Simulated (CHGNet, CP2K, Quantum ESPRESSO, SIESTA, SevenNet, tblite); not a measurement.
# Binding in graphene/Zr2CO2 MXene heterobilayer (77 atoms), from plane waves to learned potentials

Aim: the interaction energy between the parts of graphene/Zr2CO2 MXene heterobilayer (77 atoms) at a plane-wave level, and what other programs and methods make of it.

The results are calculated values.

**1. The structure**

The cell holds 77 atoms (41 C, 18 Zr and 18 O), with edges of 9.88, 9.88 and 23.67 Å. Recipe: 16 cells of graphene (a = 2.46 Å, strained +0.46 %) and 9 cells of Zr2CO2 MXene (a = 3.31 Å, -0.45 %) on one hexagonal cell, twist 0.00 deg; facing planes 3.07 Å apart; 16 Å of vacuum; displaced by a Gaussian of 0.01 Å. Regions: layer 1, 32 atoms; layer 2, 45 atoms.

**2. The reference input**

Quantum ESPRESSO 7.5: Kohn-Sham DFT, PBE+D3(BJ), SSSP efficiency 1.3.0 pseudopotentials, plane waves. Its input, pw.in, for the unchanged cell:

```
&control
  calculation = 'scf'
  pseudo_dir = './pseudo'
  outdir = './tmp'
  disk_io = 'none'
  tprnfor = .true.
/
&system
  ibrav = 0
  nat = 77
  ntyp = 3
  ecutwfc = 60
  ecutrho = 480
  nosym = .true.
  occupations = 'smearing'
  smearing = 'fd'
  degauss = 0.003675
  vdw_corr = 'dft-d3'
  dftd3_version = 4
  dftd3_threebody = .false.
/
&electrons
  conv_thr = 3.9e-07
  electron_maxstep = 100
  mixing_beta = 0.2
  mixing_mode = 'local-TF'
  diagonalization = 'david'
/
ATOMIC_SPECIES
C 12.011 C.upf
Zr 91.224 Zr.upf
O 15.999 O.upf
CELL_PARAMETERS angstrom
9.88500 0.00000 0.00000
-4.94250 8.56066 0.00000
0.00000 0.00000 23.67000
ATOMIC_POSITIONS crystal
C 0.08192 0.16521 0.33837
C 0.16623 0.08249 0.33832
C 0.08305 0.41741 0.33754
C 0.16586 0.33372 0.33846
[... 71 atom lines left out ...]
O 0.29434 0.85785 0.46774
O 0.18386 0.97039 0.66150
K_POINTS gamma
```

```console
$ OMP_NUM_THREADS=1 mpirun -np 4 pw.x -in pw.in > output.txt
```

It took 10 min on 4 MPI ranks of Intel Xeon at 2.60GHz (Ice Lake), shared host; peak memory 6 GiB.

It converged with an r.m.s. force component of 0.43 eV/Å.

**3. Levels of theory**

Every level solves the same cells as single points, and levels with atom-centred bases add cells with ghost atoms. CPU time is summed over a level's finished runs, on a host shared with the other runs, so it is rough; the force column is the median over cells of the r.m.s. difference of force components from the reference.

| level | basis or training data | k-points | runs finished | CPU time | peak memory (GiB) | force difference (meV/Å) |
| --- | --- | --- | --- | --- | --- | --- |
| QE, PBE+D3(BJ) | plane waves, SSSP efficiency, 60/480 Ry | Γ | 3 of 3 | 78 min | 6.0 | reference |
| CP2K double zeta, PBE+D3(BJ) | DZVP-UZH, GTH-PBE potentials, 600 Ry | Γ | 5 of 5 | - | - | 33 |
| tblite GFN1-xTB | tight binding with its own dispersion term | Γ | 3 of 3 | - | - | 355 |
| CHGNet 0.3.0 | trained on PBE(+U) plane-wave data | - | 3 of 3 | - | - | 391 |
| SevenNet 0 | trained on PBE(+U) plane-wave data | - | 3 of 3 | - | - | 210 |

The reference's own r.m.s. force component runs from 298 to 562 meV/Å over these cells.

**4. Interaction energy**

Whole cell less its two parts, each frozen at its place in the whole and solved in the same cell at the same level, so that each level's energy zero cancels. The face is 84.62 Å²; the nearest atoms of the two parts stand 3.08 Å apart. Counterpoise: each part solved again with the other's basis functions left in place, without its atoms.

| level | interaction (eV) | per area (meV/Å²) | with counterpoise (meV/Å²) | pairwise dispersion term (meV/Å²) | the rest (meV/Å²) | net force on the upper part, outwards (eV/Å) |
| --- | --- | --- | --- | --- | --- | --- |
| QE, PBE+D3(BJ) | -1.800 | -21.3 | - | -26.1 | 4.9 | 0.22 |
| CP2K double zeta, PBE+D3(BJ) | -1.988 | -23.5 | -21.9 | -26.1 | 2.6 | -0.74 |
| tblite GFN1-xTB | -4.017 | -47.5 | - | - | - | -0.55 |
| CHGNet 0.3.0 | 0.283 | 3.3 | - | - | - | 0.82 |
| SevenNet 0 | 1.028 | 12.1 | - | - | - | 2.31 |

The rest is the uncorrected interaction less the dispersion term. Worked for the reference: -44853.3868 eV for the whole, less -8033.2220 and -36818.3651 eV for the parts, leaves -1.7997 eV; over 84.62 Å² that is -21.3 meV/Å², or -0.34 J/m².

**5. Findings**

With plane waves (PBE+D3(BJ)) the parts bind by 21.3 meV/Å² at this geometry: the dispersion term gives -26.1 and the rest 4.9 meV/Å². The reference's net force on the upper part is 0.22 eV/Å away from the lower one, so its minimum lies at another spacing. CP2K double zeta, PBE+D3(BJ) gives -23.5 meV/Å²; counterpoise takes 1.6 off the binding and leaves -21.9, closer to the reference.

CP2K double zeta, PBE+D3(BJ) shares the reference's dispersion term within 1 meV/Å², so agreement with it tests only the rest. The net force on the upper part has the other sign in CP2K double zeta, PBE+D3(BJ) and tblite GFN1-xTB. The learned potentials give 3.3 (CHGNet 0.3.0) and 12.1 (SevenNet 0) meV/Å². They carry no dispersion term, so the fair yardstick is the reference without it, 4.9 meV/Å². tblite GFN1-xTB gives -47.5 meV/Å², 2.2 times the reference.

Caveats: The parts are frozen, so their deformation isn't counted. Without counterpoise, atom-centred bases tend to overbind, since each part borrows the other's functions; counterpoise can overcorrect a small basis. The parts also feel their periodic images across the vacuum, and no dipole correction is made. No level relaxed the geometry, so these aren't equilibrium binding energies. The reference samples only Γ, in a cell whose shortest periodic width is 9 Å. The reference isn't exact: its cutoffs and mesh weren't converged further here. The learned potentials mimic data converged in k, so the sampling error of the reference's coarse mesh counts against them here, while programs on the same mesh share it. Where levels are smeared, the DFT runs use Fermi–Dirac occupations at 580 K (0.05 eV), and energies are free energies.

[Logs are printed without paths, hosts, clocks, repeated set-up lines and the standing remarks that a program may print on its own settings, such as how far it seeks lower states.]

[Hosts, paths, dates, database ids (printed as entryN), source tags and the programs' standing remarks are cut or masked in the printed files.]
